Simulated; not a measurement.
# Sn2SeO (built on the sites of a database entry of SnSe): relaxing the cell for a phonon run, part 2 of 2

Aim: bring Sn2SeO (built on the sites of a database entry of SnSe) to small forces and stress, as phonons need.

DFT LDA, scalar-relativistic, plane waves, PAW.

So far. Step 2 (A coarse first look): The coarse mesh shows a gap of 0.28 eV and a pressure of -8.6 GPa. The relaxed cell has a, b, c = 3.896, 3.969, 10.709 Å (conventional setting).

The structure was built from a prototype and need not be the compound's stable phase.

### 5. Tight relaxation

Phonons need a cell at rest on their own settings, so the relaxation is repeated with tight tolerances on forces and stress, using the mesh and the filling of the phonon run that follows.

input.yaml reads:

```yaml
crystal:
  lattice:
    - [1.9846950652, -5.354405062, 0.0]
    - [1.9846950652, 5.354405062, 0.0]
    - [0.0, 0.0, 3.8962729935]
  atoms:
    - { symbol: Sn, position: [0.8859140324, 0.1140859676, 0.25] }
    - { symbol: Sn, position: [0.1468547888, 0.8531452112, 0.75] }
    - { symbol: Se, position: [0.6298455001, 0.3701544999, 0.25] }
    - { symbol: O, position: [0.3373856785, 0.6626143215, 0.75] }
kpoints:
  mp_grid: { grid: [12, 12, 12] }
hamiltonian:
  xc: lda
scf:
  occupations: { method: methfessel_paxton, width: 0.2 }
output:
  forces: true
  stress: true
  eigenvalues: true
  write_density: true
  write_potential: true
  elf: true
  volumetric_format: npy
relax:
  adjacent_minimum: "off"
  f_tol: 0.001
  max_steps: 60
  cell: { stress_tol: 0.01 }
```

Started as:

```console
$ dft run input.yaml --threads 8 --pin off --max-ram 14336MiB --backend cpu --events-out ev --progress --plain --runs-dir out
```

Numbers of over 12 decimals in the logs are rounded to 6 here.

The log of the run:

```text
[...]
Crystal: 4 atoms, lattice volume = 82.810 Å³
Basis set: ecut = 420 eV, 1635 PW (Γ)
Bands: 30, of which v1, the nominal top of the filled ones, is band 25 counted from 1 (24 counted from 0)
Symmetry: 4 space group operations
[...]
k-points: 301 of 1728 (time reversal used)
[...]
--- Relaxed structure (4 steps of the walk, 3 accepted, 1 SCFs on fresh bases) ---
[...]
cell:  # Å, volume = 82.8085 Å³
    - [1.984830, -5.353518, 0.0]
    - [1.984830, 5.353518, 0.0]
    - [0.0, 0.0, 3.896570]
  atoms:
    - { symbol: Sn, position: [0.885925, 0.114075, 0.25] }
    - { symbol: Sn, position: [0.146773, 0.853227, 0.750000] }
    - { symbol: Se, position: [0.629968, 0.370032, 0.25] }
    - { symbol: O, position: [0.337334, 0.662666, 0.750000] }
[key lines of the parts left out:]
SCF converged after 6 iterations
Free energy (F): -17697.112725 eV
Fermi energy:    10.220135 eV
P = ⅓ Tr σ = -0.0032 GPa (-0.032 kbar)
```

It took 98 s on 8 threads of Arm Neoverse N1, shared host; peak memory 0.95 GiB; 13 min of CPU time.

Little changed from the start: no atom moved by 0.005 Å and no cell edge by 0.1 %.

This step gave:

```
pressure : -0.003191 GPa
```

Electrostatic potential energy in the ac plane of the conventional cell at fractional y = 0.000, with atoms of Sn and Se and O within 0.2 Å of it. With pseudopotentials it is smooth inside the atoms' cores, unlike the true potential.

Ten even steps from '_' (-12 eV) to '@' (27 eV), each cell a mean:
```
++++++++++++====++++++++++++
****++++--::......::==++++**
**++++--..--%%%%**::..==++**
**++++::..**@@@@@@--..==++**
****++--..::++**==..::==++**
******++==--::..::--++++****
********++==....::++********
********++________::********
********++..______::********
**********++==--==**********
************####************
****************************
====++****************++++==
..__..==++**********++--..__
--::__..++********++==__..--
--::__::++++******++==__..--
____::==++**********++--..__
====++++**************++====
----==++++**********++++==--
::....--++++******++==::..::
@@%%::..==++******++--..==@@
@@%%--..==++******++::..++@@
--::..--++++******++==::..--
::--==++++**********++====--
```
Columns run along a (3.9 Å; values clipped at the 3rd and 97th percentile), rows up along c (10.7 Å), edges of the conventional cell, whose origin can differ from the input's. Atoms in or near the plane, at fractional coordinates: Sn at (0.00, 0.11), Sn at (0.50, 0.85), Se at (0.00, 0.37), O at (0.50, 0.66).

ELF in the ac plane of the conventional cell at fractional y = 0.000, with atoms of Sn and Se and O within 0.2 Å of it. It is the smooth field of the valence electrons, not physical close to the nuclei.

Ten even steps from '_' (0.00) to '@' (0.80), each cell a mean:
```
::::::--==++******++==::::::
__..::================--....
__..::--==::____..--==--::..
....::----..______::----::..
__..::::--::......::--::....
____..::::----------::..____
____..--**%%%%%%%%##++::..__
____::++@@@@##**%%@@##==..__
____::++@@@@%%##@@@@%%==..__
____..::**%%@@@@@@##==..____
..______..--====--::..______
==--::..______________..--==
@@@@%%++::..______..==##%%@@
%%@@@@%%**::____..==##@@@@@@
--**%%@@##==..__::++%%@@##==
--**%%@@##==....::++%%@@##==
%%@@@@%%**--..__..==##%%@@%%
%%##**++--..______::==**##%%
====--::..________..::----==
::------::..______..------::
____::==--::..__..--==--::__
____::====--....::--====..__
::--======--....::--======--
++======----======----======
```
Columns run along a (3.9 Å), rows up along c (10.7 Å), edges of the conventional cell, whose origin can differ from the input's. Atoms in or near the plane, at fractional coordinates: Sn at (0.00, 0.11), Sn at (0.50, 0.85), Se at (0.00, 0.37), O at (0.50, 0.66).

Valence density in the ac plane of the conventional cell at fractional y = 0.000, with atoms of Sn and Se and O within 0.2 Å of it. It is the smooth field of the valence electrons, not physical close to the nuclei.

Values in e/Å³, 24 rows by 14 columns, each cell a mean:
```
 0  0  0  0  0  0  0  0  0  0  0  0  0  0
 0  0  0  0  0  1  1  1  1  1  0  0  0  0
 0  0  0  0  1  3  7  8  5  2  1  0  0  0
 0  0  0  0  1  5 11 14  9  3  1  0  0  0
 0  0  0  0  1  2  4  5  3  1  0  0  0  0
 0  0  0  0  0  1  1  1  1  0  0  0  0  0
 0  0  0  0  0  1  2  2  1  1  0  0  0  0
 0  0  0  0  1  3  5  6  4  2  0  0  0  0
 0  0  0  0  1  2  5  6  4  1  0  0  0  0
 0  0  0  0  0  1  1  1  1  0  0  0  0  0
 0  0  0  0  0  0  0  0  0  0  0  0  0  0
 0  0  0  0  0  0  0  0  0  0  0  0  0  0
 0  0  0  0  0  0  0  0  0  0  0  0  0  0
 4  2  1  0  0  0  0  0  0  0  0  1  1  3
28 13  3  1  0  0  0  0  0  0  0  1  5 19
23 11  2  1  0  0  0  0  0  0  0  1  5 16
 2  2  1  0  0  0  0  0  0  0  0  1  1  2
 0  0  0  0  0  0  0  0  0  0  0  0  0  0
 0  0  0  0  0  0  0  0  0  0  0  0  0  0
 2  2  1  0  0  0  0  0  0  0  0  0  1  2
11  7  3  1  0  0  0  0  0  0  0  1  4  9
12  8  3  1  0  0  0  0  0  0  0  1  4 10
 3  2  1  0  0  0  0  0  0  0  0  1  1  3
 0  0  0  0  0  0  0  0  0  0  0  0  0  0
```
Columns run along a (3.9 Å), rows up along c (10.7 Å), edges of the conventional cell, whose origin can differ from the input's. Atoms in or near the plane, at fractional coordinates: Sn at (0.00, 0.11), Sn at (0.50, 0.85), Se at (0.00, 0.37), O at (0.50, 0.66).

The largest force component left is 0.59 meV/Å and the pressure is -0.003 GPa, within the tolerances set. The cell now holds 20.70 Å³/atom.

### 6. What came out

* space group after relaxation (within 0.01 Å): Amm2
* lattice constant a: 3.897 Å
* lattice constant b: 3.970 Å
* lattice constant c: 10.707 Å
* volume per atom: 20.7 Å³

The largest force component left is 0.59 meV/Å and the pressure is -0.003 GPa, within the tolerances set. The cell now holds 20.70 Å³/atom. The relaxation keeps the symmetry of its start, so it says nothing on stability against lower symmetry. Spin-orbit coupling is left out, which can matter for the heavy elements here. The starting cell was built on a prototype and not taken from a measurement, so the phase need not exist.

[Logs are printed without paths, hosts, clocks, repeated set-up lines and the standing remarks that a program may print on its own settings, such as how far it seeks lower states.]

[Hosts, paths, dates, database ids (printed as entryN), source tags and the programs' standing remarks are cut or masked in the printed files.]
